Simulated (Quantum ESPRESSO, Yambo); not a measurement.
# GaN (honeycomb monolayer): G0W0 on several meshes in Yambo, part 2 of 2

Aim: the GW shift of GaN (honeycomb monolayer) against the k mesh.

Quantum ESPRESSO 7.5 and Yambo 5.3.0; PBE and many-body steps on it, plane waves. Known limits of the many-body steps: not at the basis limit; exchange with frozen shells missing; no spin-orbit coupling.

So far. Step 4 (9×9×1): The gap on the mesh goes from 2.17 eV to 3.90 eV, a correction of +1.73 eV. Step 5 (Empty states on the mesh, 6×6×1 mesh, 86 bands): On this mesh the gap is 2.174 eV.

## (7) 6×6×1

This step: G0W0 on PBE, plane waves, norm-conserving pseudopotentials.

File gw11.in:

```
HF_and_locXC
gw0
dyson
ppa
em1d
rim_cut
rim_w
RandQpts= 3000000
RandGvec= 100 RL
CUTGeo= "slab z"
RandGvecW= 9 RL
EXXRLvcs= 72 Ry
VXCRLvcs= 288 Ry
Chimod= "HARTREE"
% BndsRnXp
 1 | 86 |
%
NGsBlkXp= 9.5 Ry
% LongDrXp
 1 | 1 | 0 |
%
% GbndRnge
 1 | 86 |
%
DysSolver= "n"
ExtendOut
PPAPntXp= 27.21138 eV
% QPkrange
 7 | 7 | 8 | 11 |
 1 | 1 | 8 | 11 |
%
```

Run with:

```console
$ OMP_NUM_THREADS=1 mpirun -n 4 yambo -F gw11.in -J gw11 -C gw11 > gw11.log
```

Output:

```text
 Yambo, version 5.3.0

 [02] CORE Variables Setup
 =========================

  [... cell, symmetries and grids as in the set-up ...]

  [02.05] Energies & Occupations
  ==============================

  [X] === General ===
  [X] Electronic Temperature                        :  0.000000  0.000000 [eV K]
  [X] Bosonic    Temperature                        :  0.000000  0.000000 [eV K]
  [X] Finite Temperature mode                       : no
  [X] El. density                                   :  0.14382E+24 [cm-3]
  [X] Fermi Level                                   : -2.450355 [eV]

  [X] === Gaps and Widths ===
  [X] Conduction Band Min                           :  2.174319 [eV]
  [X] Valence Band Max                              :  0.000000 [eV]
  [X] Filled Bands                                  :   9
  [X] Empty Bands                                   :   10   86
  [X] Direct Gap                                    :  2.507052 [eV]
  [X] Direct Gap localized at k                     :  1
  [X] Indirect Gap                                  :  2.174319 [eV]
  [X] Indirect Gap between kpts                     :   7   1
  [X] Last valence band width                       :  1.381642 [eV]
  [X] 1st conduction band width                     :  2.911372 [eV]

 [03] Transferred momenta grid and indexing
 ==========================================

 IBZ Q-points                                      :   7
 BZ  Q-points                                      :   36

 K/Q-points units:
 rlu = crystal or reduced units; cc = cartesian coordinates; iku = interal k-units

 Q [1]          [rlu]:  0.000000  0.000000  0.000000
 Q [2]          [rlu]:  0.89999E-17  0.16667       0.0000
 Q [3]          [rlu]:  0.18000E-16  0.33333       0.0000
[...]
RL volume               :  0.293692 [a.u.]
  Integrated volume       :  0.293681 [a.u.]

  [09.03] RIM integrals
  =====================

  Comparison between head Wc = W - v averages: < Wc > [au] RIM-W/RIM

   < -Wc [Q = 1] > 0.209121E-1 0.133519E-4 * < -Wc [Q = 2] > 0.003573 0.003378
   < -Wc [Q = 3] > 0.597636E-3 0.582731E-3 * < -Wc [Q = 4] > 0.190629E-3 0.187774E-3
   < -Wc [Q = 5] > 0.889908E-3 0.863578E-3 * < -Wc [Q = 6] > 0.277460E-3 0.273367E-3
   < -Wc [Q = 7] > 0.129174E-3 0.128178E-3

  Comparison between head Wc = W - v averages: < Wc > [au] RIM-W/RIM

   < -Wc [G = 1,G`=0] > 0.209121E-1 0.133519E-4 * < -Wc [G = 2,G`=0] >-0.001968 0.000000
   < -Wc [G = 3,G`=0] >-0.001968 0.000000 * < -Wc [G = 4,G`=0] > 0.174689E-3  0.00000
   < -Wc [G = 5,G`=0] > 0.174689E-3  0.00000 * < -Wc [G = 6,G`=0] >-0.811806E-4  0.00000
   < -Wc [G = 7,G`=0] >-0.811806E-4  0.00000 * < -Wc [G = 8,G`=0] > 0.572808E-5  0.00000
   < -Wc [G = 9,G`=0] > 0.572808E-5  0.00000

 [10] G0W0 (W PPA)
 =================

 [  GW  ] Bands range     :    1   86
 [GW/PPA] G damping       :  0.100000 [eV]

 QP @ state[ 1 ] K range:  1  1
 QP @ state[ 1 ] b range:   8  11
 QP @ state[ 2 ] K range:   7   7
 QP @ state[ 2 ] b range:   8  11

  Sc/G bands                                       :    1   86
  Sc/G damping                                     :  0.100000 ev
  Sc bands terminator                              : no
  Sx RL components                                 :   8789

  QP @ state[ 1 ] K range                          :  1  1
  QP @ state[ 1 ] b range                          :   8  11
  QP @ state[ 2 ] K range                          :   7   7
  QP @ state[ 2 ] b range                          :   8  11
  GF energies kind                                 : Perdew, Burke & Ernzerhof(X)+Perdew, Burke & Ernzerhof(C)
  GF WF`s kind                                     : Perdew, Burke & Ernzerhof(X)+Perdew, Burke & Ernzerhof(C)
  Xs energies kind                                 : Perdew, Burke & Ernzerhof(X)+Perdew, Burke & Ernzerhof(C)
  Xs WF`s kind                                     : Perdew, Burke & Ernzerhof(X)+Perdew, Burke & Ernzerhof(C)

 [14] Game Over & Game summary
```

This step gave:

```yaml
g0w0_gap_on_the_points_computed: 3.944 eV
starting_gap_on_the_mesh: 2.174 eV
k_of_the_valence_top: 0.3333, 0.3333, 0
k_of_the_conduction_bottom: 0, 0, 0
least_direct_g0w0_gap_on_the_computed_points: 3.976 eV
z_at_the_valence_top: 0.7733
z_at_the_conduction_bottom: 0.8294
```

Against G0W0 in Yambo (9×9×1 mesh, 86 bands, screening to 129.3 eV, Godby-Needs plasmon pole), the gap moves by +0.041 eV.

## (8) Empty states on the mesh, 12×12×1 mesh, 86 bands

This step: Quantum ESPRESSO 7.5; DFT, PBE, plane waves, norm-conserving pseudopotentials.

File pw.in:

```
&control
  calculation = 'nscf'
  prefix = 'x'
  outdir = 'o'
  pseudo_dir = 'pseudo'
/
&system
  ibrav = 0
  nat = 2
  ntyp = 2
  ecutwfc = 72.0
  nbnd = 86
  force_symmorphic = .true.
/
&electrons
  conv_thr = 1e-9
  electron_maxstep = 80
  diago_full_acc = .true.
  diago_thr_init = 5e-6
/
ATOMIC_SPECIES
  Ga 69.723 Ga.upf
  N 14.007 N.upf
CELL_PARAMETERS angstrom
  3.2128946041 -0.0000000000 0.0000000000
  -1.6064473020 2.7824483469 0.0000000000
  0.0000000000 0.0000000000 14.0000000000
ATOMIC_POSITIONS crystal
  Ga 0.3333333333 0.6666666667 0.5000398335
  N 0.6666666667 0.3333333333 0.4999601665
K_POINTS automatic
  12 12 1 0 0 0
```

Run with:

```console
$ OMP_NUM_THREADS=1 mpirun -n 4 pw.x -nk 4 -in pw.in > pw.out
```

Output:

```text
[banner, memory and clock lines left out]
Program PWSCF v.7.5 starts

     Atomic positions and unit cell read from directory:
     o/x.save/

     Message from routine setup:
     using ibrav=0 with symmetry is DISCOURAGED, use correct ibrav instead

     G-vector sticks info

     bravais-lattice index     =            0
     lattice parameter (alat)  =       6.0715  a.u.
     unit-cell volume          =     844.5945 (a.u.)^3
     number of atoms/cell      =            2
     number of atomic types    =            2
     number of electrons       =        18.00
[...]
k = 0.0000 0.0962 0.0000 (  8705 PWs)   bands (ev):

[...]
37.0364  37.3040  38.6341  39.5976  39.7826  39.8016

          k = 0.0000 0.1925 0.0000 (  8702 PWs)   bands (ev):

[...]
30.6021  31.1701  31.1702  32.4173  32.6893  33.6026  33.6720  34.7738
    34.7806  34.9068  35.2337  35.3350  35.8645  35.8979  36.6973  37.4441
    37.9840  38.2533  38.6896  39.0444  40.4991  40.8820

          k = 0.0000 0.2887 0.0000 (  8718 PWs)   bands (ev):

     [... further k-points ...]

     highest occupied, lowest unoccupied level (ev):    -2.4504   -0.2760

     XML data file, pseudopotentials, collected wavefunctions
```

Elapsed: 29 s, on 4 MPI ranks; peak memory 0.49 GiB; 1.9 min of CPU time.

Numbers from this step:

| Item | Value |
| --- | --- |
| gap | 2.174 eV |
| k of the valence top | 0.3333, 0.3333, 0 |
| k of the conduction bottom | 0, 0, 0 |
| least direct gap | 2.507 eV |
| k points computed | 19 |
| lowest point of the top converged band, above the valence top | 41.31 eV |

On this mesh the gap is 2.174 eV.

## (9) Conversion and set-up

This step: Yambo 5.3.0; conversion and set-up on PBE, plane waves, norm-conserving pseudopotentials.

Run with:

```console
$ (cd o/x.save; p2y > p2y.log; mv SAVE ../..); yambo > setup.log
```

Output:

```text
 Yambo, version 5.3.0

 [02] CORE Variables Setup
 =========================

  [02.01] Unit cells
  ==================

  Cell kind             :  HCP
  Atoms in the cell     :  Ga  N
  number of Ga atoms    :  1
  number of N  atoms    :  1

  List of atomic masses
  Mass of Ga    :  69.72300
  Mass of N     :  14.00700

  List of atomic coordinates    : [cc]
  Ga1       : -0.24058E-09   3.5054       13.229      order 1
  N1       :   3.03575   1.75269  13.22703  order 2

  Alat factors          :   6.07149   5.25807  26.45617 [a.u.]
  Direct lattice volume :  844.5945 [a.u.]
[...]
rlu = crystal or reduced units; cc = cartesian coordinates; iku = interal k-units

 Q [ 1]         [rlu]:  0.000000  0.000000  0.000000
 Q [ 2]         [rlu]:  0.45000E-17  0.83333E-01   0.0000
 Q [ 3]         [rlu]:  0.89999E-17  0.16667       0.0000
[...]
Q [ 8]         [rlu]:  0.083333  0.083333  0.000000
 Q [ 9]         [rlu]:  0.083333  0.166667  0.000000
 Q [10]         [rlu]:  0.083333  0.250000  0.000000
     [... 7 further rows ...]
 Q [18]         [rlu]:  0.250000  0.333333  0.000000
 Q [19]         [rlu]:  0.333333  0.333333  0.000000

  [03.01] X indexes
  =================

   [03.01.01] Sigma indexes
   ========================

 [06] Game Over & Game summary
```

## (10) 12×12×1

This step: G0W0 on PBE, plane waves, norm-conserving pseudopotentials.

gw12.in, as its differences from gw11.in of step 7:

```diff
@@ -28,3 +28,3 @@
 % QPkrange
- 7 | 7 | 8 | 11 |
+ 19 | 19 | 8 | 11 |
  1 | 1 | 8 | 11 |
```

Run with:

```console
$ OMP_NUM_THREADS=1 mpirun -n 4 yambo -F gw12.in -J gw12 -C gw12 > gw12.log
```

Output:

```text
 Yambo, version 5.3.0

 [02] CORE Variables Setup
 =========================

  [... cell, symmetries and grids as in the set-up ...]

  [02.05] Energies & Occupations
  ==============================

  [X] === General ===
  [X] Electronic Temperature                        :  0.000000  0.000000 [eV K]
  [X] Bosonic    Temperature                        :  0.000000  0.000000 [eV K]
  [X] Finite Temperature mode                       : no
  [X] El. density                                   :  0.14382E+24 [cm-3]
[...]
QP @ state[ 1 ] b range                          :   8  11
  QP @ state[ 2 ] K range                          :  19  19
  QP @ state[ 2 ] b range                          :   8  11
  GF energies kind                                 : Perdew, Burke & Ernzerhof(X)+Perdew, Burke & Ernzerhof(C)
  GF WF`s kind                                     : Perdew, Burke & Ernzerhof(X)+Perdew, Burke & Ernzerhof(C)
  Xs energies kind                                 : Perdew, Burke & Ernzerhof(X)+Perdew, Burke & Ernzerhof(C)
  Xs WF`s kind                                     : Perdew, Burke & Ernzerhof(X)+Perdew, Burke & Ernzerhof(C)

 [14] Game Over & Game summary
```

This step gave:

```
G0W0 gap on the points computed              : 3.887 eV
starting gap on the mesh                     : 2.174 eV
k of the valence top                         : 0.3333, 0.3333, 0
k of the conduction bottom                   : 0, 0, 0
least direct G0W0 gap on the computed points : 3.898 eV
```

Against G0W0 in Yambo (9×9×1 mesh, 86 bands, screening to 129.3 eV, Godby-Needs plasmon pole), the gap moves by −0.017 eV.

## (11) The runs together

| run | mesh | bands | screening cutoff (eV) | DFT gap (eV) | gap on the mesh (eV) | direct (eV) |
| --- | --- | --- | --- | --- | --- | --- |
| 9×9×1 | 9×9×1 | 86 | 129.3 | 2.174 | 3.903 | 3.920 |
| 6×6×1 | 6×6×1 | 86 | 129.3 | 2.174 | 3.944 | 3.976 |
| 12×12×1 | 12×12×1 | 86 | 129.3 | 2.174 | 3.887 | 3.898 |

## (12) What came out

```yaml
9x9x1: 3.903 eV
6x6x1: 3.944 eV
12x12x1: 3.887 eV
known_limits: not at the basis limit; exchange with frozen shells missing; no spin-orbit coupling
```

What this shows: 6×6×1: +0.041 eV against 9×9×1. 12×12×1: −0.017 eV against 9×9×1. Bands and cutoff are finite, so the gap is not at the basis limit. The miss can reach some tenths of an eV and take either sign; the mesh is an error of its own. In the G0W0 runs levels were corrected at 2 k points alone, so a gap called «on the mesh» is the least over those, and an edge elsewhere would be missed. The norm-conserving file of at least one element keeps a d shell over frozen s and p shells of the same row. Exchange with those shells is missing from the self-energy, an error of 0.3 to 0.9 eV in cases checked, whose sign depends on which edge lies on those atoms. The many-body steps are scalar-relativistic: spin-orbit coupling is not in them.

[Paths, hosts, dates, memory and timing lines, banners, echoed tables and standing remarks are left out of the program output.]

[Logs are printed without paths, hosts, clocks, repeated set-up lines and the standing remarks that a program may print on its own settings, such as how far it seeks lower states.]

[Runs of the session that timed out or met a known fault of the program may be left out.]

[Hosts, paths, dates, database ids (printed as entryN), source tags and the programs' standing remarks are cut or masked in the printed files.]
